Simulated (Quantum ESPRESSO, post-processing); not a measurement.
# Al2O3(0001), one Al layer on each face: a series in the number of units, part 3 of 3

What law, if any, do the results for Al2O3(0001), one Al layer on each face follow against the number of units?

Quantum ESPRESSO 7.5; plane-wave DFT, PBE, GBRV ultrasoft pseudopotentials.

So far. Step 21 (Relaxing the ions, 5 units): The relaxation lowers the energy by 195 meV an atom.

## Step 24: Relaxation with pw.x, 5 units: field 0.1 V/Å

The input, m3.r1.in:

```
&control
  prefix = 'm3.r1'
  outdir = './out'
  pseudo_dir = './pseudo'
  nstep = 90
  forc_conv_thr = 6e-05
  calculation = 'relax'
  tefield = .true.
  dipfield = .true.
  etot_conv_thr = 1e-07
/
&system
  ibrav = 0
  nat = 25
  ntyp = 2
  ecutwfc = 40
  ecutrho = 200
  occupations = 'fixed'
  edir = 3
  emaxpos = 0.97
  eopreg = 0.04
  eamp = 0.00194469
/
&electrons
  conv_thr = 1e-10
  mixing_beta = 0.4
  electron_maxstep = 120
/
&ions
/
ATOMIC_SPECIES
  Al  26.9815  al_pbe_v1.uspp.F.UPF
  O   15.9990  o_pbe_v1.2.uspp.F.UPF
CELL_PARAMETERS angstrom
  4.81477010500000 0.00000000000000 0.00000000000000
  -2.40738505250000 4.16971322504447 0.00000000000000
  0.00000000000000 0.00000000000000 26.48155708475239
ATOMIC_POSITIONS crystal
  Al  0.333333333300 0.666666666700 0.330403329700
  O   0.343163047600 0.317922409100 0.334557237700
  O   0.682077590900 0.025240638400 0.334557237700
  O   0.974759361600 0.656836952400 0.334557237700
  Al  0.000000000000 0.000000000000 0.367906759500
  Al  0.666666666700 0.333333333300 0.378057732800
  O   0.310542776600 -0.000981920200 0.416604826100
  O   0.000981920200 0.311524696800 0.416604826100
[... 13 atom lines left out ...]
  O   0.691907305100 0.015410924200 0.665442762300
  O   -0.015410924200 0.676496380900 0.665442762300
  O   0.323503619100 0.308092694900 0.665442762300
  Al  0.333333333300 0.666666666700 0.669596670300
K_POINTS automatic
  6 6 1 0 0 0
```

On the command line:

```console
$ OMP_NUM_THREADS=1 mpirun -n 8 pw.x -nk 2 -in m3.r1.in > m3.r1.out
```

Elapsed: 22 min, on 8 MPI ranks of Arm Neoverse N1, shared host; peak memory 1.3 GiB.

The steps of the relaxation:

| step | energy less that of the first step (eV) | largest force (eV/Å) |
| --- | --- | --- |
| 1 | 0.0000 | 0.0922 |
| 2 | -0.0013 | 0.0504 |
| 3 | -0.0014 | 0.0433 |
| 4 | -0.0016 | 0.0371 |
| 5 | -0.0017 | 0.0283 |
| 6 | -0.0019 | 0.0159 |
| 7 | -0.0020 | 0.0096 |
| 8 | -0.0020 | 0.0082 |
| 9 | -0.0020 | 0.0039 |
| 10 | -0.0020 | 0.0035 |
| 11 | -0.0020 | 0.0021 |
| 12 | -0.0020 | 0.0010 |

The atoms that moved most (Å):

| atom | dx | dy | dz | length |
| --- | --- | --- | --- | --- |
| Al1 | 0.000 | 0.000 | 0.014 | 0.014 |
| Al25 | 0.000 | 0.000 | 0.014 | 0.014 |

Numbers from this step:

```
free energy                    : -7545.2018 eV
dipole along the normal        : 0.1308 e·Å
valence top, on the run's zero : -0.8065 eV
```

## Step 25: Relaxing the ions, 6 units

System of this step: Al2O3(0001), one Al layer on each face, 6 units. The cell holds 30 atoms: 12 Al and 18 O. Cell: a = 4.815 Å, b = 4.815 Å, c = 28.671 Å, α = 90.0°, β = 90.0°, γ = 120.0°. It derives from Al2O3. Vacuum lies along c.

The input, m4.relax.in:

```
&control
  prefix = 'm4.relax'
  outdir = './out'
  pseudo_dir = './pseudo'
  nstep = 90
  forc_conv_thr = 6e-05
  calculation = 'relax'
  etot_conv_thr = 1e-07
/
&system
  ibrav = 0
  nat = 30
  ntyp = 2
  ecutwfc = 40
  ecutrho = 200
  occupations = 'fixed'
/
&electrons
  conv_thr = 1e-10
  mixing_beta = 0.4
  electron_maxstep = 120
/
&ions
/
ATOMIC_SPECIES
  Al  26.9815  al_pbe_v1.uspp.F.UPF
  O   15.9990  o_pbe_v1.2.uspp.F.UPF
CELL_PARAMETERS angstrom
  4.81477010500000 0.00000000000000 0.00000000000000
  -2.40738505250000 4.16971322504447 0.00000000000000
  0.00000000000000 0.00000000000000 28.67136911275239
ATOMIC_POSITIONS crystal
  Al  0.333333333300 0.666666666700 0.279425352449
  O   0.360666666700 0.333333333300 0.309059342494
  O   0.666666666700 0.027333333300 0.309059342494
  O   0.972666666700 0.639333333300 0.309059342494
  Al  0.000000000000 0.000000000000 0.338693332539
  Al  0.666666666700 0.333333333300 0.355801615451
  O   0.306000000000 0.000000000000 0.385435605496
  O   0.000000000000 0.306000000000 0.385435605496
[... 18 atom lines left out ...]
  O   0.639333333300 0.666666666700 0.690940657506
  O   0.333333333300 0.972666666700 0.690940657506
  O   0.027333333300 0.360666666700 0.690940657506
  Al  0.666666666700 0.333333333300 0.720574647551
K_POINTS automatic
  6 6 1 0 0 0
```

On the command line:

```console
$ OMP_NUM_THREADS=1 mpirun -n 8 pw.x -nk 2 -in m4.relax.in > m4.relax.out
```

The job ended after 28 min (8 MPI ranks; peak memory 1.4 GiB).

Relaxation path (22 of 23):

| step | energy less that of the first step (eV) | largest force (eV/Å) |
| --- | --- | --- |
| 1 | 0.0000 | 6.6459 |
| 2 | -2.2441 | 4.6656 |
| 3 | -3.5479 | 2.3224 |
| 4 | -4.3253 | 1.1726 |
| 5 | -4.7060 | 0.5790 |
| 6 | -4.7889 | 0.4146 |
| 7 | -4.8306 | 0.2523 |
| 8 | -4.8434 | 0.1548 |
| 9 | -4.8494 | 0.1502 |
| 10 | -4.8542 | 0.1258 |
| 11 | -4.8584 | 0.1032 |
| 13 | -4.8678 | 0.0833 |
| 14 | -4.8716 | 0.0738 |
| 15 | -4.8736 | 0.0650 |
| 16 | -4.8746 | 0.0517 |
| 17 | -4.8753 | 0.0435 |
| 18 | -4.8758 | 0.0280 |
| 19 | -4.8759 | 0.0120 |
| 20 | -4.8760 | 0.0071 |
| 21 | -4.8760 | 0.0031 |
| 22 | -4.8760 | 0.0016 |
| 23 | -4.8760 | 0.0006 |

The atoms that moved most (Å):

| atom | dx | dy | dz | length |
| --- | --- | --- | --- | --- |
| Al1 | 0.000 | 0.000 | 0.742 | 0.742 |
| Al30 | 0.000 | 0.000 | -0.742 | 0.742 |
| Al6 | 0.000 | 0.000 | -0.190 | 0.190 |
| Al25 | 0.000 | 0.000 | 0.190 | 0.190 |
| O29 | 0.032 | -0.073 | 0.001 | 0.080 |
| O4 | -0.032 | 0.073 | -0.001 | 0.080 |
| O27 | 0.047 | 0.064 | 0.001 | 0.080 |
| O2 | -0.047 | -0.064 | -0.001 | 0.080 |

The relaxation lowers the energy by 163 meV an atom.

This step gave:

| Quantity | Value |
| --- | --- |
| free energy | -9055.0025 eV |
| valence top, on the run's zero | -0.221 eV |

## Step 26: SCF with pw.x, 6 units

The input, m4.f0.in:

```
&control
  prefix = 'm4.f0'
  outdir = './out'
  pseudo_dir = './pseudo'
  calculation = 'scf'
  tprnfor = .true.
  tefield = .true.
  dipfield = .true.
/
&system
  ibrav = 0
  nat = 30
  ntyp = 2
  ecutwfc = 40
  ecutrho = 200
  occupations = 'fixed'
  edir = 3
  emaxpos = 0.97
  eopreg = 0.04
  eamp = 0.0
  nbnd = 76
/
&electrons
  conv_thr = 1e-09
  mixing_beta = 0.4
  electron_maxstep = 120
  mixing_mode = 'plain'
/
ATOMIC_SPECIES
  Al  26.9815  al_pbe_v1.uspp.F.UPF
  O   15.9990  o_pbe_v1.2.uspp.F.UPF
CELL_PARAMETERS angstrom
  4.81477010500000 0.00000000000000 0.00000000000000
  -2.40738505250000 4.16971322504447 0.00000000000000
  0.00000000000000 0.00000000000000 28.67136911275239
ATOMIC_POSITIONS crystal
  Al  0.333333333300 0.666666666700 0.305311630100
  O   0.343221235000 0.317913425300 0.309011057000
  O   0.682086574700 0.025307809700 0.309011057000
  O   0.974692190300 0.656778765000 0.309011057000
  Al  0.000000000000 0.000000000000 0.339735293400
  Al  0.666666666700 0.333333333300 0.349191962300
  O   0.310694204500 -0.001026711700 0.384801368400
  O   0.001026711700 0.311720916200 0.384801368400
[... 18 atom lines left out ...]
  O   0.656778765000 0.682086574700 0.690988943000
  O   0.317913425300 0.974692190300 0.690988943000
  O   0.025307809700 0.343221235000 0.690988943000
  Al  0.666666666700 0.333333333300 0.694688369900
K_POINTS automatic
  6 6 1 0 0 0
```

On the command line:

```console
$ OMP_NUM_THREADS=1 mpirun -n 8 pw.x -nk 2 -in m4.f0.in > m4.f0.out
```

The job ended after 3.8 min (8 MPI ranks; peak memory 1.4 GiB).

Read from the output:

```
dipole along the normal              : 0 e·Å
valence top, on the run's zero       : -0.2211 eV
conduction bottom, on the run's zero : 4.519 eV
gap by band count                    : 4.741 eV
```

## Step 27: Ground state, 6 units: field 0.1 V/Å

m4.f1.in is the input of step 26 with these lines changed:

```diff
@@ -1,3 +1,3 @@
 &control
-  prefix = 'm4.f0'
+  prefix = 'm4.f1'
   outdir = './out'
@@ -19,3 +19,3 @@
   eopreg = 0.04
-  eamp = 0.0
+  eamp = 0.00194469
   nbnd = 76
@@ -27,2 +27,3 @@
   mixing_mode = 'plain'
+  startingpot = 'file'
 /
```

On the command line:

```console
$ cp -r out/m4.f0.save out/m4.f1.save
$ OMP_NUM_THREADS=1 mpirun -n 8 pw.x -nk 2 -in m4.f1.in > m4.f1.out
```

Wall time 3.1 min (8 MPI ranks); peak memory 1.3 GiB; 25 min of CPU time.

This step gave:

| Property | Result |
| --- | --- |
| free energy | -9055.0079 eV |
| dipole along the normal | 0.1075 e·Å |
| valence top, on the run's zero | -0.09397 eV |
| conduction bottom, on the run's zero | 4.346 eV |
| gap by band count | 4.440 eV |

## Step 28: Relaxation with pw.x, 6 units: field 0.1 V/Å

m4.r1.in is the input of step 27 with these lines changed:

```diff
@@ -1,9 +1,11 @@
 &control
-  prefix = 'm4.f1'
+  prefix = 'm4.r1'
   outdir = './out'
   pseudo_dir = './pseudo'
-  calculation = 'scf'
-  tprnfor = .true.
+  nstep = 90
+  forc_conv_thr = 6e-05
+  calculation = 'relax'
   tefield = .true.
   dipfield = .true.
+  etot_conv_thr = 1e-07
 /
@@ -20,10 +22,9 @@
   eamp = 0.00194469
-  nbnd = 76
 /
 &electrons
-  conv_thr = 1e-09
+  conv_thr = 1e-10
   mixing_beta = 0.4
   electron_maxstep = 120
-  mixing_mode = 'plain'
-  startingpot = 'file'
+/
+&ions
 /
```

On the command line:

```console
$ OMP_NUM_THREADS=1 mpirun -n 8 pw.x -nk 2 -in m4.r1.in > m4.r1.out
```

Elapsed: 30 min, on 8 MPI ranks; peak memory 1.4 GiB.

The steps of the relaxation:

| step | energy less that of the first step (eV) | largest force (eV/Å) |
| --- | --- | --- |
| 1 | 0.0000 | 0.0920 |
| 2 | -0.0015 | 0.0501 |
| 3 | -0.0017 | 0.0436 |
| 4 | -0.0018 | 0.0378 |
| 5 | -0.0020 | 0.0294 |
| 6 | -0.0022 | 0.0177 |
| 7 | -0.0023 | 0.0088 |
| 8 | -0.0023 | 0.0072 |
| 9 | -0.0023 | 0.0036 |
| 10 | -0.0023 | 0.0035 |
| 11 | -0.0023 | 0.0025 |
| 12 | -0.0023 | 0.0011 |

The atoms that moved most (Å):

| atom | dx | dy | dz | length |
| --- | --- | --- | --- | --- |
| Al1 | 0.000 | 0.000 | 0.014 | 0.014 |
| Al30 | 0.000 | 0.000 | 0.014 | 0.014 |

The relaxed structure:

```
CELL_PARAMETERS angstrom
4.81477 0.00000 0.00000
-2.40739 4.16971 0.00000
0.00000 0.00000 28.67137
ATOMIC_POSITIONS crystal
Al 0.33333 0.66667 0.30580
O 0.34323 0.31775 0.30896
O 0.68225 0.02548 0.30896
O 0.97452 0.65677 0.30896
Al 0.00000 0.00000 0.33970
Al 0.66667 0.33333 0.34915
O 0.31069 0.99868 0.38472
O 0.00132 0.31201 0.38472
O 0.68799 0.68931 0.38472
Al 0.33333 0.66667 0.41603
Al 0.00000 0.00000 0.43180
O 0.02761 0.66799 0.46177
O 0.33201 0.35962 0.46177
O 0.64038 0.97239 0.46177
Al 0.66667 0.33333 0.49081
Al 0.33333 0.66667 0.50931
O 0.97226 0.33194 0.53812
O 0.66806 0.64032 0.53812
O 0.35968 0.02774 0.53812
Al 0.00000 0.00000 0.56823
Al 0.66667 0.33333 0.58413
O 0.68930 0.00073 0.61512
O 0.99927 0.68857 0.61512
O 0.31143 0.31070 0.61512
Al 0.33333 0.66667 0.65077
Al 0.00000 0.00000 0.66024
O 0.65678 0.68190 0.69094
O 0.31810 0.97488 0.69094
O 0.02512 0.34322 0.69094
Al 0.66667 0.33333 0.69517
```

Numbers from this step:

```
free energy                    : -9055.0102 eV
dipole along the normal        : 0.1533 e·Å
valence top, on the run's zero : -0.1914 eV
```

## Step 29: The series side by side

The series in one table:

| the number of units | 4πα/A, ions held (Å) | 4πα/A, ions free (Å) | gap on the mesh (eV) | vacuum level over the valence top (eV) | energy (eV) |
| --- | --- | --- | --- | --- | --- |
| 2 units | 3.929 | 5.517 | 3.356 | 5.572 | -3015.5129 |
| 3 units | 5.003 | 8.645 | 4.884 | 6.889 | -4525.8226 |
| 4 units | 6.639 | 9.788 | 4.69 | 6.553 | -6035.3968 |
| 5 units | 8.185 | 11.79 | 4.674 | 6.479 | -7545.1953 |
| 6 units | 9.69 | 13.82 | 4.741 | 6.514 | -9055.0025 |

## Step 30: Worked from the printed numbers

4πα/A grows by 0.688 Å for each Å of thickness (clamped-ion); 1 − 1/ε = 0.688 gives ε = 3.2.

4πα/A grows by 0.914 Å for each Å of thickness (relaxed-ion); 1 − 1/ε = 0.914 gives ε = 11.6.

## Step 31: Outcome

```json
{
 "clamped-ion ε from the slope of 4πα/A against thickness": "3.2",
 "relaxed-ion ε from the slope of 4πα/A against thickness": "11.6",
 "gap at 6 units": "4.74 eV"
}
```

What this shows: The series holds 5 members; clamped-ion ε from the slope of 4πα/A against thickness: 3.2; relaxed-ion ε from the slope of 4πα/A against thickness: 11.6; gap at 6 units: 4.74 eV (PBE, GBRV ultrasoft). So near one, the relaxed-ion slope is touchy: 0.01 in it moves ε by 1.3. The gap goes from 3.36 to 4.74 eV, by way of 4.88 eV, as the slab grows from 2.8 to 11.2 Å; the bulk has 5.81 eV on its mesh, which the slab undercuts, so surface states set its edges. Surface layers answer otherwise than the interior, so permittivities come from the slope against thickness; semilocal gaps overscreen; 1×1 cells forbid distortions that need a larger cell.

[Logs are printed without paths, hosts, clocks, repeated set-up lines and the standing remarks that a program may print on its own settings, such as how far it seeks lower states.]

[Hosts, paths, dates, database ids (printed as entryN), source tags and the programs' standing remarks are cut or masked in the printed files.]

[Maps of the electrostatic potential energy from the unnamed code leave out the sawtooth potential of an applied field or a dipole correction, so their vacuum need not be flat; planar profiles and work functions include it.]
